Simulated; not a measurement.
# λ, α²F and ρ(T) of NbAlSi in the AlB2 type, part 3 of 5

Wanted: the electron–phonon coupling λ, α²F(ω) and the phonon-limited resistivity of NbAlSi in the AlB2 type, on meshes from cheap to dear.

DFT PBE, scalar-relativistic, plane waves, PAW; PAW set soft_1.

So far. Step 4 (Relaxing tightly for phonons): The largest force is now zero by symmetry and the largest stress component 5.9e-4 GPa, small enough for phonons. Step 5 (Phonons: q 2×2×2, k 4×4×6): Among the solved wavevectors the lowest mode, translations apart, is -76.3 cm⁻¹, imaginary. The relaxed cell has a = 4.466, c = 2.701 Å (conventional setting).

The structure was built from a prototype and need not be the compound's stable phase.

### 6. Phonons by linear response: q 3×3×3, k 6×6×9

An imaginary mode on so few k-points may come from the sampling, so the phonons are repeated with another q and k mesh.

input.yaml reads:

```yaml
crystal:
  lattice:
    - [4.4658379947, 0.0, 0.0]
    - [-2.2329189973, 3.8675291526, 0.0]
    - [0.0, 0.0, 2.7010398581]
  atoms:
    - { symbol: Nb, position: [0.0, 0.0, 0.0] }
    - { symbol: Al, position: [0.3333333333, 0.6666666667, 0.5] }
    - { symbol: Si, position: [0.6666666667, 0.3333333333, 0.5] }
kpoints:
  mp_grid: { grid: [6, 6, 9] }
hamiltonian:
  xc: pbe
  pseudopotentials: { kind: paw, paw: { folder: soft_1 } }
scf:
  occupations: { method: methfessel_paxton, width: 0.2 }
output:
  eigenvalues: true
phonons:
  method: dfpt
  qmesh: [3, 3, 3]
  temperatures: { t_max: 1000, t_step: 50 }
  qpath:
    path:
      - [[0.0, 0.0, 0.0], [0.5, 0.0, 0.0], [0.33333333, 0.33333333, 0.0], [0.0, 0.0, 0.0], [0.0, 0.0, 0.5], [0.5, 0.0, 0.5], [0.33333333, 0.33333333, 0.5], [0.0, 0.0, 0.5]]
      - [[0.5, 0.0, 0.5], [0.5, 0.0, 0.0]]
      - [[0.33333333, 0.33333333, 0.5], [0.33333333, 0.33333333, 0.0]]
    npoints: 10
```

Launch:

```sh
dft run input.yaml --threads 4 --pin off --max-ram 12288MiB --backend cpu --events-out ev --progress --plain --runs-dir out
```

Numbers of over 12 decimals in the logs are rounded to 6 here.

What it wrote:

```text
[...]
Crystal: 3 atoms, lattice volume = 46.652 Å³
Basis set: ecut = 420 eV, 927 PW (Γ), exchange–correlation on 60×60×40 points (8 copies of the dense FFT grid, shifted against one another)
Bands: 14, of which v1, the nominal top of the filled ones, is band 10 counted from 1 (9 counted from 0)
Symmetry: 12 space group operations
k-points: 35 of 324 (time reversal used)
[...]
SCF iter   1: F=—  HF=-5726.733350 eV  |F-HF|=—  |Δ(HF+E_count)|=         —  Δρ=5.99e-2  dr2=2.47e0  ethr=3.10e-3  ⟨swp⟩=5.1  Hψ=2815  notcnv=0
[...]
SCF iter   9: F=-5726.079041 eV  HF=-5726.079041 eV  |F-HF|=1.82e-12  |Δ(HF+E_count)|=  1.45e-10  S|Δr|=    0.00e0  Δρ=1.53e-7  dr2=8.10e-12  ethr=1.00e-12  ⟨swp⟩=5.2  Hψ=1999  notcnv=0
[...]
SCF 1 converged in 9 iterations: F = -5726.079041 eV  dr2 = 8.10e-12
[...]
SCF iter   3: F=-5726.079041 eV  HF=-5726.079041 eV  |F-HF|=9.09e-13  |Δ(HF+E_count)|=  1.82e-12  S|Δr|=    0.00e0  Δρ=6.16e-8  dr2=1.09e-12  ethr=1.00e-12  ⟨swp⟩=1.0  Hψ=1120  notcnv=0
SCF 2 converged in 3 iterations: F = -5726.079041 eV  dr2 = 1.09e-12
[...]
WARN: eigensolver did not converge in 2 slots of this pass, the one above among them; of largest residual over every band (k=1): 1 band(s) unlocked (lowest unlocked band 13, counted from 0; max residual 4.86e-6 eV among the unlocked bands, 4.86e-6 eV over every band); of lowest unlocked band (k=1): band 13
[...]
SCF converged after 9 iterations
[...]
Free energy (F): -5726.079041 eV
[...]
Internal energy: -5726.071737 eV  (E = F + TS)
E sigma→0 (E₀):  -5726.077215 eV
Entropy (-TS):   -0.007304 eV (-2.435 meV/atom)
Fermi energy:    13.315294 eV
[...]
--- Band table (eV; the first three rows and the last of 35) ---
  k-point 0: bands = [... 6 lower, 8.4840, 10.1616, 10.5753, 13.5083, 13.5083, 16.2898, 16.2898, 17.7250]
  k-point 1: bands = [... 6 lower, 8.6998, 10.4565, 11.0067, 12.9275, 12.9275, 16.7015, 16.7015, 17.3770]
  k-point 2: bands = [... 6 lower, 9.3360, 11.1727, 11.5753, 11.8342, 11.8342, 15.4012, 16.8039, 16.8039]
  k-point 34: bands = [... 6 lower, 8.9734, 10.4080, 10.8131, 13.1788, 13.6663, 14.8529, 14.8754, 15.4505]
[...]
ASR residual: 2.470e-4 → 0.000e0 eV/Å²; symmetrization residual: 7.248e-6 eV/Å²
  ASR residual per site (eV/Å²): 2.47e-4 1.92e-5 3.05e-5
  Γ frequencies (cm⁻¹): 0.00 0.00 0.00 89.13 163.95 163.95 170.62 351.15 351.15
--- Phonons (arbitrary-q DFPT): 6 irreducible q on the 3×3×3 mesh ---
[...]
interpolated dispersion: 93 rows × 9 modes
[...]
zero-point energy: 0.118084 eV/cell   skipped modes (ω ≤ 0): 3   left out of the sums: 4.29e-5 of the cell's modes: C_V's classical limit lies that fraction below 3 k_B per atom; for a crystal, a wire or a layer, F and S can be off by more, and a phonons.interpolated_qmesh denser along its periods is the remedy for the sampling
```

It took 58 s on 4 threads of Arm Neoverse V2, shared host; peak memory 0.63 GiB.

This step gave:

```
zero point energy                                                              : 0.1181 eV/cell
share of imaginary modes in the plain interpolation between solved wavevectors : 0
highest frequency, solved or plainly interpolated                              : 380.7 cm⁻¹
Debye temperature (second moment)                                              : 431 K
```

Solved on the 3×3×3 mesh alone; all other wavevectors are interpolated. The phonon branches at the labelled points (cm⁻¹):

```
    point  branch 1  branch 2  branch 3  branch 4  branch 5  branch 6  branch 7  branch 8  branch 9
        Γ         0         0         0        89       164       164       171       351       351
  halfway        10        75        76       108       163       169       214       340       362
        M        61        77       100       140       158       174       250       337       373
  halfway        81        86       110       138       152       156       272       329       377
        K        86       106       129       130       134       153       291       320       381
  halfway        29        78        88       112       161       164       232       336       366
        Γ         0         0         0        89       164       164       171       351       351
  halfway        92        92       143       166       166       188       262       351       351
        A       107       107       183       183       206       236       337       352       352
  halfway       116       125       179       212       212       257       339       344       352
        L       123       128       175       223       247       256       330       340       349
  halfway       114       134       177       224       241       260       313       339       356
        H       109       136       178       225       234       271       295       339       360
  halfway       115       130       179       214       218       258       338       339       355
        A       107       107       183       183       206       236       337       352       352
jump to L       123       128       175       223       247       256       330       340       349
  halfway       108       112       173       175       183       248       273       333       362
        M        61        77       100       140       158       174       250       337       373
jump to H       109       136       178       225       234       271       295       339       360
  halfway       101       120       155       182       183       263       287       309       370
        K        86       106       129       130       134       153       291       320       381
```

The phonon branches as a text plot (rows in cm⁻¹):

```
    373 |   **********                               ****   *****
    357 |***          *******************************    ***
    341 | ******     ***        ******************   *****
    325 |       *****          *      **    *    ****     *    **
    309 |                     *         *  *               ****
    293 |        **          *           **        *     ********
    278 |       *  *                     *          *    ***
    262 |      *            *      ****** ****   **  *      *
    246 |    **     *             *  ****     ** * ** ***    *
    230 |   *        *         ***    *******   * *  *   **
    214 |                  * **   ****      **** **   *   **  *
    198 |  *          *        ****           * *  *
    182 | *            *  * * ********************  *  * *  *  *
    167 |*******    **********                    ******* ** *  *
    151 |    ********                                ** *   ****
    135 |    ******        **       **********        ******  ***
    119 |   *    *****     *      *******  ***** ****       *****
    103 |    ********     *  *****       **    **   **********  *
     87 |* ***  *** ******* *                          *      ***
     71 | *** **   * **    *                            *
     56 | *   *       ** *                              *
     40 |    *      *  *  *
     24 |***         *** *
      8 |*  *           *
         Γ    M   K     Γ       A     L  H     A|L     M|H      K
```

Lowest modes at the softest wavevector of the mesh. Modes at q = (0.333, -0.333, 0.000), with each element's share of the kinetic energy:

```
mode  frequency (cm⁻¹)  Nb %  Al %  Si %
   1              24.1    83     4    14
   2              80.3    12     2    85
   3              89.7    81    13     6
   4             125.3    98     2     0
   5             159.8     5    94     1
   6             171.5    17    29    54
```

Displacements in mode 1 (24.1 cm⁻¹), the largest set to 1, in the home cell (x, y, z of the real part, then of the imaginary part):
```
Nb1  0.00  0.00  0.99  0.00  0.00 -0.14
Al2  0.00  0.00  0.30  0.00  0.00 -0.26
Si3  0.00  0.00 -0.33  0.00  0.00 -0.66
```

Displacements in mode 6 (171.5 cm⁻¹), the largest set to 1, in the home cell (x, y, z of the real part, then of the imaginary part):
```
Nb1  0.09  0.16  0.00  0.15  0.26  0.00
Al2 -0.34 -0.59  0.00 -0.26 -0.45  0.00
Si3  0.55  0.95  0.00 -0.19 -0.32  0.00
```

Among the solved wavevectors the lowest mode, translations apart, is 24.1 cm⁻¹, so these are real on this k mesh. This mesh lacks the wavevector at which the coarser one was unstable.

### 7. Electron–phonon run: q 3×3×3, k 6×6×9, scattering 8×8×12

Phonons, couplings and the Boltzmann equation in one run.

input.yaml: that of step 6 with these lines changed.

```diff
@@ -28 +28,5 @@
     npoints: 10
+  electrical_resistivity:
+    mesh: [8, 8, 12]
+    temperatures: [20.0, 50.0, 77.0, 100.0, 150.0, 200.0, 300.0, 400.0, 600.0, 800.0]
+  superconductivity: { mesh: [8, 8, 12] }
```

What it wrote:

```text
[...]
Crystal: 3 atoms, lattice volume = 46.652 Å³
Basis set: ecut = 420 eV, 927 PW (Γ), exchange–correlation on 60×60×40 points (8 copies of the dense FFT grid, shifted against one another)
Bands: 14, of which v1, the nominal top of the filled ones, is band 10 counted from 1 (9 counted from 0)
Symmetry: 12 space group operations
k-points: 35 of 324 (time reversal used)
[...]
SCF iter   1: F=—  HF=-5726.733350 eV  |F-HF|=—  |Δ(HF+E_count)|=         —  Δρ=5.99e-2  dr2=2.47e0  ethr=3.10e-3  ⟨swp⟩=5.1  Hψ=2815  notcnv=0
[...]
SCF iter   9: F=-5726.079041 eV  HF=-5726.079041 eV  |F-HF|=1.82e-12  |Δ(HF+E_count)|=  1.45e-10  S|Δr|=    0.00e0  Δρ=1.53e-7  dr2=8.10e-12  ethr=1.00e-12  ⟨swp⟩=5.2  Hψ=1999  notcnv=0
[...]
SCF 1 converged in 9 iterations: F = -5726.079041 eV  dr2 = 8.10e-12
[...]
SCF iter   3: F=-5726.079041 eV  HF=-5726.079041 eV  |F-HF|=9.09e-13  |Δ(HF+E_count)|=  1.82e-12  S|Δr|=    0.00e0  Δρ=6.16e-8  dr2=1.09e-12  ethr=1.00e-12  ⟨swp⟩=1.0  Hψ=1120  notcnv=0
SCF 2 converged in 3 iterations: F = -5726.079041 eV  dr2 = 1.09e-12
[...]
SCF iter   1: F=—  HF=-5726.733350 eV  |F-HF|=—  |Δ(HF+E_count)|=         —  Δρ=5.99e-2  dr2=2.47e0  ethr=3.10e-3  ⟨swp⟩=5.1  Hψ=2815  notcnv=0
[...]
SCF iter   9: F=-5726.079041 eV  HF=-5726.079041 eV  |F-HF|=2.73e-12  |Δ(HF+E_count)|=  1.51e-10  S|Δr|=    0.00e0  Δρ=1.52e-7  dr2=8.06e-12  ethr=1.00e-12  ⟨swp⟩=3.0  Hψ=1246  notcnv=0
SCF 3 converged in 9 iterations: F = -5726.079041 eV  dr2 = 8.06e-12
[...]
SCF converged after 9 iterations
[...]
Free energy (F): -5726.079041 eV
[...]
Internal energy: -5726.071737 eV  (E = F + TS)
E sigma→0 (E₀):  -5726.077215 eV
Entropy (-TS):   -0.007304 eV (-2.435 meV/atom)
Fermi energy:    13.315294 eV
[...]
--- Band table (eV; the first three rows and the last of 35) ---
  k-point 0: bands = [... 6 lower, 8.4840, 10.1616, 10.5753, 13.5083, 13.5083, 16.2898, 16.2898, 17.7250]
  k-point 1: bands = [... 6 lower, 8.6998, 10.4565, 11.0067, 12.9275, 12.9275, 16.7015, 16.7015, 17.3770]
  k-point 2: bands = [... 6 lower, 9.3360, 11.1727, 11.5753, 11.8342, 11.8342, 15.4012, 16.8039, 16.8039]
  k-point 34: bands = [... 6 lower, 8.9734, 10.4080, 10.8131, 13.1788, 13.6663, 14.8529, 14.8754, 15.4505]
[...]
ASR residual: 2.552e-4 → 0.000e0 eV/Å²; symmetrization residual: 2.561e-7 eV/Å²
  ASR residual per site (eV/Å²): 2.55e-4 1.52e-5 2.89e-5
  Γ frequencies (cm⁻¹): 0.00 0.00 0.00 89.13 163.95 163.95 170.62 351.15 351.15
--- Phonons (arbitrary-q DFPT): 6 irreducible q on the 3×3×3 mesh ---
[...]
interpolated dispersion: 93 rows × 9 modes
[...]
--- Electrical resistivity: potentials and phonons of a 3×3×3 supercell ---
  scattering by harmonic phonons alone, with no dipole-dipole term; scattering by other electrons, impurities, surfaces and spin disorder is left out, and so is spin–orbit coupling
  the resistivity is that of a variational response, whose dependence on the energy is improved iteratively
  at the Fermi level of each mesh (of a tensor a third of its trace):
           mesh   spin    states/(eV spin)  plasma energy (eV)         λ      λ_tr    ħω_log (meV)
         8×8×12                     0.8748              6.6588    1.2518    1.2216          10.354
          4×4×6                     0.7058              5.6544    2.4574    1.2703           2.850
  resistivity on the deck's mesh, µΩ·cm:
     T (K)       trace/3  mesh converged            xx            yy            zz    lowest order   relaxation time
     20.00     4.5031e-2              no     4.5119e-2     4.5119e-2     4.4855e-2       3.8171e-1         5.2196e-2
     50.00      1.7510e0              no      1.7261e0      1.7261e0      1.8008e0        2.6844e0          1.8069e0
     77.00      4.6299e0              no      4.6027e0      4.6027e0      4.6843e0        5.7827e0          4.7528e0
    100.00      7.2861e0              no      7.2636e0      7.2636e0      7.3309e0        8.5747e0          7.4726e0
    150.00      1.3027e1              no      1.3019e1      1.3019e1      1.3045e1        1.4650e1          1.3357e1
    200.00      1.8590e1              no      1.8604e1      1.8604e1      1.8562e1        2.0614e1          1.9064e1
    300.00      2.9325e1              no      2.9423e1      2.9423e1      2.9130e1        3.2267e1          3.0096e1
    400.00      3.9755e1              no      3.9985e1      3.9985e1      3.9293e1        4.3700e1          4.0840e1
    600.00      6.0051e1              no      6.0630e1      6.0630e1      5.8892e1        6.6187e1          6.1827e1
    800.00      7.9743e1              no      8.0670e1      8.0671e1      7.7888e1        8.8323e1          8.2291e1
  mean free path at 20 K (of a tensor a third of its trace): 5126 nm by what each carries, 1845 by the Fermi surface alone
  Hall coefficient in a weak field at 20 K (a third of the trace): -7.357e-10 m³/C (how far it moves between the two finest meshes is not known); by each state's relaxation time: -9.572e-10 m³/C; by a constant relaxation time: -2.790e-10 m³/C
[...]
the resistivity times a path that all electrons share, by the Fermi surface of the deck's mesh alone (a third of the trace): 8.312e-16 Ω·m²
  not converged in the mesh (λ; λ_tr; the resistivity at 20 K by 118.14 %; the resistivity at 50 K by 38.81 %; the resistivity at 77 K by 35.77 %; the resistivity at 100 K by 34.66 %; the resistivity at 150 K by 34.05 %; the resistivity at 200 K by 34.34 %; the resistivity at 300 K by 35.28 %; the resistivity at 400 K by 35.20 %; the resistivity at 600 K by 33.83 %; the resistivity at 800 K by 32.41 %): between neigh [...]
  vibrations of 27 cells: unjudged by the run; compare a larger repeat
  the changes of the potential over all sites missed a rigid shift's by 0.00 % (the site terms' by 0.01 %)
--- Superconductivity: potentials and phonons of a 3×3×3 supercell ---
           mesh         λ    ħω_log (meV)  μ* declared at (meV)
         8×8×12    1.2518          10.354               16.922
          4×4×6    2.4574           2.850               10.709
  λ by the species' shares of the modes' patterns: Nb 0.8156, Al 0.1455, Si 0.2907
  with the Fermi level up to 47.1 meV (the hardest mode) off, states and modes as they are: density of states 0.8338 to 0.9232 /eV of one spin and cell, λ 1.1897 to 1.3324
  transition temperature on the deck's mesh (K), isotropic and anisotropic, restricted to the Fermi surface (FSR) and over the full bandwidth (FBW), and the last with the density of states resolved in a narrower window:
        μ*   McMillan   Allen–Dynes      iso. FSR      iso. FBW    aniso. FSR    aniso. FBW  narrow window
      0.08     12.135        13.652        14.764        14.772        15.042        15.032         15.031
      0.10     11.317        12.586        13.284        13.290        13.574        13.566         13.564
      0.12     10.504        11.568        11.875        11.879        12.179        12.171         12.170
      0.13     10.100        11.075        11.199        11.201        11.510        11.502         11.502
      0.14      9.698        10.592        10.543        10.542        10.861        10.852         10.853
      0.16      8.902         9.652         9.292         9.285         9.626         9.614          9.619
      0.20      7.348         7.875         7.048         7.028         7.420         7.401          7.415
  isotope coefficients −∂ln Tc/∂ln M under μ* = 0.13, the force constants as they are, of the isotropic transitions restricted to the Fermi surface and over the full bandwidth: Nb 0.331 and 0.332, Al 0.021 and 0.021, Si 0.098 and 0.098
  gaps at the Fermi level over the full bandwidth under μ* = 0.1, 3.392 K: 1.711 to 3.119 meV
[...]
not converged in the mesh (λ, the transition temperature): between neighbouring meshes, the two finest first, λ moves by 96.31 % and the anisotropic transition temperature over the full bandwidth at μ* = 0.13 by 17.65 %; converged means that the two finest part by at most 2.00 % and 5.00 %
  vibrations of 27 cells: unjudged by the run; compare a larger repeat
[...]
```

Wall time 9.5 min (4 threads); peak memory 5.5 GiB; 37 min of CPU time.

This step gave:

```yaml
resistivity_at_300_k: 29.33 μΩ cm, mean of the axes
coupling_constant_lambda: 1.252
density_of_states_at_the_fermi_level: 0.8748 states/eV a spin and cell
log_mean_phonon_energy_omega_log: 10.35 meV
transport_coupling_constant_lambda_tr: 1.13, 1.13, 1.405 (xx, yy, zz)
drude_plasma_energy: 6.593, 6.593, 6.789 eV (xx, yy, zz)
resistivity_times_mean_free_path: 8.742, 8.742, 7.451 × 10⁻¹⁶ Ω m² (xx, yy, zz)
second_moment_phonon_energy_omega: 16.92 meV
```

Table of Eliashberg function α²F by phonon energy; read off at these points:

```
phonon energy (meV)     α²F  α²F tr
                1.0  1.9e-4  6.5e-5
                2.0  0.0231  0.0200
                3.0  0.0737  0.0627
                4.0   0.109  0.0930
                5.0   0.123   0.106
                6.0   0.126   0.108
                7.0   0.119   0.103
                8.0   0.117  0.0978
                9.0   0.186   0.156
               10.0   0.241   0.224
               11.0   0.333   0.331
               12.0   0.487   0.494
               13.0   0.723   0.720
               14.0    1.11    1.16
               14.2    1.08    1.15
               15.0   0.575   0.606
               16.0    0.59   0.576
               17.0   0.220   0.233
               18.0   0.154   0.157
               19.0   0.141   0.150
               20.0   0.193   0.213
               20.8   0.427   0.445
               21.0   0.397   0.414
               22.0   0.360   0.363
               23.0   0.150   0.152
               24.0   0.146   0.153
               25.0   0.160   0.174
               26.0   0.177   0.205
               27.0   0.215   0.264
               28.0   0.101   0.108
               29.0   0.106   0.107
               30.0  0.0988  0.0960
               31.0   0.124   0.125
               32.0   0.122   0.129
               33.0  0.0540  0.0548
               34.0  0.0356  0.0364
               35.0  0.0305  0.0318
               36.0  0.0194  0.0211
               37.0  0.0197  0.0221
               38.0  0.0378  0.0425
               39.0  0.0451  0.0488
               40.0  0.0813  0.0872
               41.0   0.200   0.211
               41.4   0.289   0.278
               42.0   0.189   0.172
               43.0  0.0957  0.0635
               44.0   0.248   0.194
               45.0   0.149   0.121
               46.0  0.0849  0.0759
```

The self-energy step met imaginary modes, so this run fell back to plain Fourier phonons and is not comparable with runs that kept it. Some states were left unconverged by the eigensolver. By its own test the run is not converged in the mesh. λ = 1.25 and 29.3 μΩ cm at 300 K. The run's own test puts 35 % between its two finest meshes on the component of the resistivity at 300 K that moves most, so it is not converged. By the run's own test λ moves by 96 % between its two finest scattering meshes. A coarser mesh gave an imaginary mode at a wavevector that this mesh lacks.

[end of part 3 of 5]

[Logs are printed without paths, hosts, clocks, repeated set-up lines and the standing remarks that a program may print on its own settings, such as how far it seeks lower states.]

[Hosts, paths, dates, database ids (printed as entryN), source tags and the programs' standing remarks are cut or masked in the printed files.]
